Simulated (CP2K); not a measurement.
## Near-edge X-ray absorption of methylsilane by TDDFT

Wanted: line positions and strengths at the Si L₂,₃ and C K edges of methylsilane.

Main program and level: CP2K 2026.2; linear-response TDDFT with core-valence separation, all-electron GAPW.

**1. The structure**

Bond lengths: C1–Si2 1.844 Å, C1–H3 1.094 Å, C1–H4 1.094 Å, C1–H5 1.094 Å, Si2–H6 1.485 Å, Si2–H7 1.485 Å, Si2–H8 1.485 Å. Angles: C1–Si2–H6 110.4°, C1–Si2–H7 110.4°, C1–Si2–H8 110.4°, H6–Si2–H7 108.6°, H6–Si2–H8 108.6°, H7–Si2–H8 108.6°, Si2–C1–H3 111.2°, Si2–C1–H4 111.2°, Si2–C1–H5 111.2°, H3–C1–H4 107.7°, H3–C1–H5 107.7°, H4–C1–H5 107.7°.

**2. Relaxing the start structure**

The start structure is a rough guess, built from the bonding pattern.

The input, run.inp:

```
&GLOBAL
  PROJECT mol
  RUN_TYPE GEO_OPT
  PRINT_LEVEL LOW
&END GLOBAL
&MOTION
  &GEO_OPT
    OPTIMIZER BFGS
    MAX_ITER 60
    MAX_FORCE 6.0E-4
    MAX_DR 6.0E-3
    RMS_DR 3.0E-3
  &END GEO_OPT
&END MOTION
&FORCE_EVAL
  &DFT
    BASIS_SET_FILE_NAME BASIS_MOLOPT_UZH
    POTENTIAL_FILE_NAME POTENTIAL_UZH
    CHARGE 0
    &MGRID
      CUTOFF 320
      REL_CUTOFF 40
    &END MGRID
    &SCF
      EPS_SCF 1.0E-6
      MAX_SCF 60
    &END SCF
    &XC
      &XC_FUNCTIONAL PBE
      &END XC_FUNCTIONAL
    &END XC
  &END DFT
  &SUBSYS
    &CELL
      ABC 10 10 10
      PERIODIC XYZ
    &END CELL
    &TOPOLOGY
      &CENTER_COORDINATES
      &END CENTER_COORDINATES
    &END TOPOLOGY
    &COORD
      C    -0.960700   -0.113100    0.016900
      Si    0.870700    0.102500   -0.015300
      H    -1.427300    0.571900    0.731500
      H    -1.234100   -1.132500    0.306300
      H    -1.399500    0.082400   -0.966300
      H     1.220500    1.490700   -0.409800
      H     1.484100   -0.834900   -0.990000
      H     1.446300   -0.167000    1.326700
    &END COORD
    &KIND C
      BASIS_SET TZV2P-MOLOPT-PBE-GTH-q4
      POTENTIAL GTH-PBE-q4
    &END KIND
    &KIND Si
      BASIS_SET TZV2P-MOLOPT-PBE-GTH-q4
      POTENTIAL GTH-PBE-q4
    &END KIND
    &KIND H
      BASIS_SET TZV2P-MOLOPT-PBE-GTH-q1
      POTENTIAL GTH-PBE-q1
    &END KIND
  &END SUBSYS
&END FORCE_EVAL
```

Command:

```console
$ OMP_NUM_THREADS=2 cp2k.psmp -i run.inp -o run.out
```

Numbers of over 12 decimals in the logs are rounded to 6 here.

Log:

```text
 [... set-up and first SCF ...]
    12 DIIS/Diag.  0.91E-06    0.5     0.00000060       -13.1670172311 -1.54E-11
  *** SCF run converged in    12 steps ***
  Electronic density on regular grids:        -13.9999999999        0.0000000001
  Core density on regular grids:               13.9999999985       -0.0000000015
  Total charge density on r-space grids:       -0.0000000014
  Total charge density g-space grids:          -0.0000000014
  Overlap energy of the core charge distribution:               8.87697e-07
[...]
Total charge density on r-space grids:       -0.0000000015
  Total charge density g-space grids:          -0.0000000015
  Overlap energy of the core charge distribution:               7.8924e-07
  Self energy of the core charge distribution:                -32.027933
  Core Hamiltonian energy:                                      9.315853
  Hartree energy:                                              14.608599
  Exchange-correlation energy:                                 -5.063986
  Total energy:                                               -13.167467
 ENERGY| Total FORCE_EVAL ( QS ) energy [hartree]            -13.167467
```

The job ended after 35 s (2 threads of Arm Neoverse V1, shared host; peak memory 0.59 GiB; 64 s of CPU time).

The optimisation converged. Bond lengths (Å): C1–Si2 1.875, C–H 1.098, Si–H 1.492.

**3. Si L₂,₃ edge, PBEh(45%), aug-pc-1**

One atom of each bonding pattern is excited: Si2 (bonded to C and 3 H).

The input, run.inp:

```
&GLOBAL
  PROJECT mol
  RUN_TYPE ENERGY
  PRINT_LEVEL LOW
&END GLOBAL
&FORCE_EVAL
  &DFT
    BASIS_SET_FILE_NAME EMSL_BASIS_SETS
    POTENTIAL_FILE_NAME POTENTIAL
    AUTO_BASIS RI_XAS MEDIUM
    CHARGE 0
    &MGRID
      CUTOFF 300
      REL_CUTOFF 50
      NGRIDS 5
    &END MGRID
    &QS
      METHOD GAPW
    &END QS
    &POISSON
      PERIODIC NONE
      PSOLVER WAVELET
    &END POISSON
    &SCF
      SCF_GUESS ATOMIC
      EPS_SCF 1.0E-07
      MAX_SCF 60
    &END SCF
    &RELATIVISTIC
      METHOD ZORA
      ZORA_TYPE MP
      TRANSFORMATION ATOM
    &END RELATIVISTIC
    &XC
      &XC_FUNCTIONAL
        &HYB_GGA_XC_PBEH
          _BETA 0.45
        &END HYB_GGA_XC_PBEH
      &END XC_FUNCTIONAL
      &HF
        FRACTION 0.45
        &MEMORY
          MAX_MEMORY 3000
        &END MEMORY
      &END HF
    &END XC
    &XAS_TDP
      &DONOR_STATES
        DEFINE_EXCITED BY_INDEX
        ATOM_LIST 2
        STATE_TYPES 2p
        N_SEARCH 6
        LOCALIZE
      &END DONOR_STATES
      TAMM_DANCOFF T
      N_EXCITED 16
      EXCITATIONS RCS_SINGLET
      EXCITATIONS RCS_TRIPLET
      SOC
      GRID Si 150 200
      &KERNEL
        RI_REGION 3
        &XC_FUNCTIONAL
          &HYB_GGA_XC_PBEH
            _BETA 0.45
          &END HYB_GGA_XC_PBEH
        &END XC_FUNCTIONAL
        &EXACT_EXCHANGE
          FRACTION 0.45
        &END EXACT_EXCHANGE
      &END KERNEL
    &END XAS_TDP
    &LOCALIZE
    &END LOCALIZE
  &END DFT
  &SUBSYS
    &CELL
      ABC 11 11 11
      PERIODIC NONE
    &END CELL
    &TOPOLOGY
      &CENTER_COORDINATES
      &END CENTER_COORDINATES
    &END TOPOLOGY
    &COORD
      C    -0.982726   -0.114582    0.016267
      Si    0.879378    0.103189   -0.015156
      H    -1.446514    0.574278    0.735471
      H    -1.251707   -1.139255    0.307612
      H    -1.418846    0.082120   -0.972505
      H     1.244606    1.495228   -0.410203
      H     1.507343   -0.835228   -0.991007
      H     1.468465   -0.165750    1.329522
    &END COORD
    &KIND C
      BASIS_SET aug-pc-1
      POTENTIAL ALL
    &END KIND
    &KIND Si
      BASIS_SET aug-pc-1
      POTENTIAL ALL
    &END KIND
    &KIND H
      BASIS_SET aug-pc-1
      POTENTIAL ALL
    &END KIND
  &END SUBSYS
&END FORCE_EVAL
```

Log:

```text
[banner, memory and clock lines left out]
 [... set-up lines ...]
 [... banner ...]
 TOTAL NUMBERS AND MAXIMUM NUMBERS
  Total number of            - Atomic kinds:                                   3
                             - Atoms:                                          8
                             - Shell sets:                                    46
                             - Shells:                                        50
                             - Primitive Cartesian functions:                 80
                             - Cartesian basis functions:                    108
                             - Spherical basis functions:                    104
  Maximum angular momentum of the orbital basis functions:                     2
 SCF PARAMETERS         Density guess:                                    ATOMIC
                        max_scf:                                              60
                        max_scf_history:                                       0
                        max_diis:                                              4
                        eps_scf:                                        1.00E-07
                        eps_scf_history:                                0.00E+00
                        eps_diis:                                       1.00E-01
                        eps_eigval:                                     1.00E-05
                        level_shift [a.u.]:                             0.000000
                        Mixing method:                           DIRECT_P_MIXING
                        No outer SCF
 Extrapolation method: initial_guess
 Number of electrons:                                                         26
 Number of occupied orbitals:                                                 13
 Number of molecular orbitals:                                                13
 Number of orbital functions:                                                104
 Number of independent orbital functions:                                    104
 SCF WAVEFUNCTION OPTIMIZATION
  Step     Update method      Time    Convergence         Total energy    Change
     1 P_Mix/Diag. 0.40E+00    4.8     0.39188504      -332.1010326279 -3.32E+02
     2 P_Mix/Diag. 0.40E+00    1.3     0.22944079      -331.9675222348  1.34E-01
     3 P_Mix/Diag. 0.40E+00    1.3     0.13614639      -331.9298974745  3.76E-02
     4 P_Mix/Diag. 0.40E+00    1.3     0.08164865      -331.9240243357  5.87E-03
     5 DIIS/Diag.  0.46E-02    1.3     0.04876659      -331.9267132280 -2.69E-03
     6 DIIS/Diag.  0.17E-02    1.3     0.00790079      -331.9399578241 -1.32E-02
     7 DIIS/Diag.  0.51E-02    1.3     0.01221896      -331.9399279196  2.99E-05
     8 DIIS/Diag.  0.46E-03    1.3     0.00022995      -331.9399616974 -3.38E-05
     9 DIIS/Diag.  0.72E-04    1.3     0.00009324      -331.9399618067 -1.09E-07
    10 DIIS/Diag.  0.60E-05    1.3     0.00000446      -331.9399618148 -8.14E-09
    11 DIIS/Diag.  0.99E-06    1.3     0.00000071      -331.9399618149 -5.35E-11
    12 DIIS/Diag.  0.25E-06    1.3     0.00000027      -331.9399618149 -2.05E-12
    13 DIIS/Diag.  0.95E-07    1.3     0.00000006      -331.9399618149  1.71E-13
  *** SCF run converged in    13 steps ***
  Electronic density on regular grids:        -17.7719281144        8.2280718856
  Core density on regular grids:               26.0000000000       -0.0000000000
  Hard and soft densities (Lebedev):         -110.5235272843     -102.2954558284
  Total Rho_soft + Rho1_hard - Rho1_soft      -25.9999995703
  Total charge density (r-space):               0.0000004297
  Total Rho_soft + Rho0_soft (g-space):         0.0000001455
  Overlap energy of the core charge distribution:               2.19421e-06
  Self energy of the core charge distribution:               -163.235998
  Core Hamiltonian energy:                                   -167.221502
  Hartree energy:                                              46.742491
  Exchange-correlation energy:                                 -4.734394
  Hartree-Fock Exchange energy:                               -12.443756
  GAPW| Exc from hard and soft atomic rho1:                   -11.256971
  GAPW| local Eh = 1 center integrals:                        -19.789834
  Total energy:                                              -331.939962
  !===========================================================================!
  !                              XAS TDP                                      !
  !    Starting TDDFPT driven X-rays absorption spectroscopy calculations     !
  !===========================================================================!
  # Create and initialize the XAS_TDP environment
 LOCALIZE| The spread relative to a set of orbitals is computed
 LOCALIZE| Orbitals to be localized: Those with index between          1 and        6
 LOCALIZE| Spread defined by the Berry phase operator
 LOCALIZE| Optimal unitary transformation generated by Jacobi algorithm
  XAS_TDP| Reference calculation: Restricted Closed-Shell Kohn-Sham
  XAS_TDP| Tamm-Dancoff Approximation (TDA): On
  XAS_TDP| Transition Dipole Representation: VELOCITY
  XAS_TDP| EPS_PGF_XAS: 1.0E-05 (= EPS_PGF_ORB)
  XAS_TDP| EPS_FILTER: 1.0E-10
  XAS_TDP| Radial Grid(s) Info: Kind,  na,  nr
                                  Si, 150, 200
  XAS_TDP| RI Region's Radius:  3.00 Ang
  XAS_TDP| XC Kernel Functional(s) used for the kernel:
 [... set-up lines ...]
  XAS_TDP| Exact Exchange Kernel: Yes
  EXACT_EXCHANGE| Scale: 0.450
  EXACT_EXCHANGE| Potential : Coulomb
  EXACT_EXCHANGE| EPS_SCREENING: 1.0E-08
  XAS_TDP| Overlap matrix occupation:  1.00
  # Localizing core orbitals for better identification
    Spread Functional     sum_in -w_i ln(|z_in|^2)    sum_in w_i(1-|z_in|^2)
                          sum_in w_i(1-|z_in|^2)/n
    Initial Spread (Berry) :                 1.5886687615        1.5784386265
                                             0.2630731044
    Localization by iterative Jacobi rotation
    Localization  for spin   1 converged in   2675 iterations
    Spread Functional     sum_in -w_i ln(|z_in|^2)    sum_in w_i(1-|z_in|^2)
                          sum_in w_i(1-|z_in|^2)/n
    Total Spread (Berry) :                   1.2876793030        1.2822534897
                                             0.2137089150
  # Diagonalize localized MOs wrt the KS matrix in the subspace of each excited
    atom for better donor state identification.
  # Assign the relevant subset of the    6  lowest energy MOs to excited atoms
                    Associated    Associated        Distance to   MO spread (Ang^2)
  Spin  MO index    atom index     atom kind    MO center (Ang)   -w_i ln(|z_ij|^2)
     1         1             2            Si          4.164E-07           4.681E-03
     1         3             2            Si          3.757E-05           1.074E-01
     1         4             2            Si          2.393E-05           1.017E-01
     1         5             2            Si          2.242E-05           1.017E-01
     1         6             2            Si          5.872E-05           1.017E-01
  # Integrating the xc kernel on the atomic grids ...
      Excited atom, natoms in RI_REGION:
                 2                    8
  # Computing the RI 3-center Coulomb integrals ...
  # Computing the RI 3-center Exchange integrals for batch    1(/   1) of 1 atoms of kind: Si
  # Start of calculations for donor state of type 2p for atom   2 of kind Si
    The following localized MO(s) have been associated with the donor state(s)
    based on the overlap with the components of a minimal STO basis:
                                             Spin   MO index     overlap(sum)
                                                1          4          1.13264
                                                1          5          1.12936
                                                1          6          1.02319
    The next best overlap for spin 1 is 0.00006 for MO with index    3
    Mulliken population analysis retricted to the associated MO(s) yields:
                                                  Spin  MO index     charge
                                                     1         4      1.000
                                                     1         5      1.000
                                                     1         6      1.000
    Calculations done:
    First singlet XAS excitation energy (eV):                101.336437
    First triplet XAS excitation energy (eV):                101.099833
    First SOC XAS excitation energy (eV):                    100.949080
  !===========================================================================!
  !     End of TDDFPT driven X-rays absorption spectroscopy calculations      !
  !===========================================================================!
 ENERGY| Total FORCE_EVAL ( QS ) energy [hartree]           -331.939962
```

Run time: 28 s. Hardware: 2 threads; peak memory 1.1 GiB; 48 s of CPU time.

104 basis functions. The leading line of an atom is its first one with 35 % of the strongest within 2.5 eV of its lowest line over the strength cut. The first lines with a strength over 0.0003, states within 0.01 eV together:

```tsv
atom	energy (eV)	states	strength, one atom
Si2 (bonded to C and 3 H)	101.15	1	0.0069
	101.62	1	0.0008
	101.64	2	0.0035
	101.66	5	0.0099
	101.68	1	0.0008
	101.72	3	0.0166
	102.22	2	0.0058
```

Broadened with Gaussians of full width 0.5 eV, alike atoms added (oscillator strength per eV; rows of zeros left out):

```tsv
E (eV)	sum
100.75	0.002
101.00	0.011
101.25	0.019
101.50	0.044
101.75	0.060
102.00	0.042
102.25	0.045
102.50	0.024
102.75	0.010
103.00	0.008
103.25	0.006
103.50	0.014
103.75	0.030
104.00	0.031
104.25	0.035
104.50	0.036
104.75	0.026
105.00	0.015
105.25	0.008
```

**4. GW2X correction, Si L₂,₃ edge**

Changed: GW2X switched on. The orbitals of the earlier run with this functional and basis are copied in, so most of the SCF is skipped.

Edit run.inp of step 3 so:

```diff
@@ -24,3 +24,3 @@
     &SCF
-      SCF_GUESS ATOMIC
+      SCF_GUESS RESTART
       EPS_SCF 1.0E-07
@@ -71,2 +71,4 @@
       &END KERNEL
+      &GW2X
+      &END GW2X
     &END XAS_TDP
```

Log:

```text
 [... SCF ...]
 Total energy:                                              -331.939962
 [...]
  # Start of calculations for donor state of type 2p for atom   2 of kind Si
    The following localized MO(s) have been associated with the donor state(s)
    based on the overlap with the components of a minimal STO basis:
                                             Spin   MO index     overlap(sum)
                                                1          4          1.13264
                                                1          5          1.12936
                                                1          6          1.02319
    The next best overlap for spin 1 is 0.00006 for MO with index    3
    Mulliken population analysis retricted to the associated MO(s) yields:
                                                  Spin  MO index     charge
                                                     1         4      1.000
                                                     1         5      1.000
                                                     1         6      1.000
    - GW2X correction for donor MO with spin  1 and MO index    4:
                             iteration                convergence (eV)
                                     1                        5.591596
                                     2                        1.147330
                                     3                       -0.000131
      Final GW2X shift for this donor MO (eV):   3.835587
    - GW2X correction for donor MO with spin  1 and MO index    5:
                             iteration                convergence (eV)
                                     1                        6.121432
[...]
Final GW2X shift for this donor MO (eV):   3.874903
    - GW2X correction for donor MO with spin  1 and MO index    6:
                             iteration                convergence (eV)
[...]
3                        0.013101
                                     4                        0.000480
      Final GW2X shift for this donor MO (eV):   3.844887
    Calculations done:
    First singlet XAS excitation energy (eV):                105.172208
    First triplet XAS excitation energy (eV):                104.944988
    First SOC XAS excitation energy (eV):                    104.795733
    Ionization potentials for XPS (GW2X + SOC):              108.066378
                                                             107.515124
                                                             107.478066
  !===========================================================================!
  !     End of TDDFPT driven X-rays absorption spectroscopy calculations      !
  !===========================================================================!
 ENERGY| Total FORCE_EVAL ( QS ) energy [hartree]           -331.157632
```

Wall time 13 s (2 threads); peak memory 1.1 GiB; 21 s of CPU time.

The closing ENERGY line (-331.158 Ha) differs from the SCF total energy (-331.940 Ha); it is printed after the GW2X step and isn't used here.

The lowest line over the strength cut lies at 105.00 eV, against 101.15 eV (PBEh(45%), aug-pc-1).

Core ionisation energies at this level: Si2 107.48/107.52/108.07 eV; the 2p½ level lies 0.57 eV above the 2p3/2 pair.

[end of part 1 of 3]

[Banner, clock and machine lines of the logs are left out without a mark of their own.]

[Logs are printed without paths, hosts, clocks, repeated set-up lines and the standing remarks that a program may print on its own settings, such as how far it seeks lower states.]

[Hosts, paths, dates, database ids (printed as entryN), source tags and the programs' standing remarks are cut or masked in the printed files.]
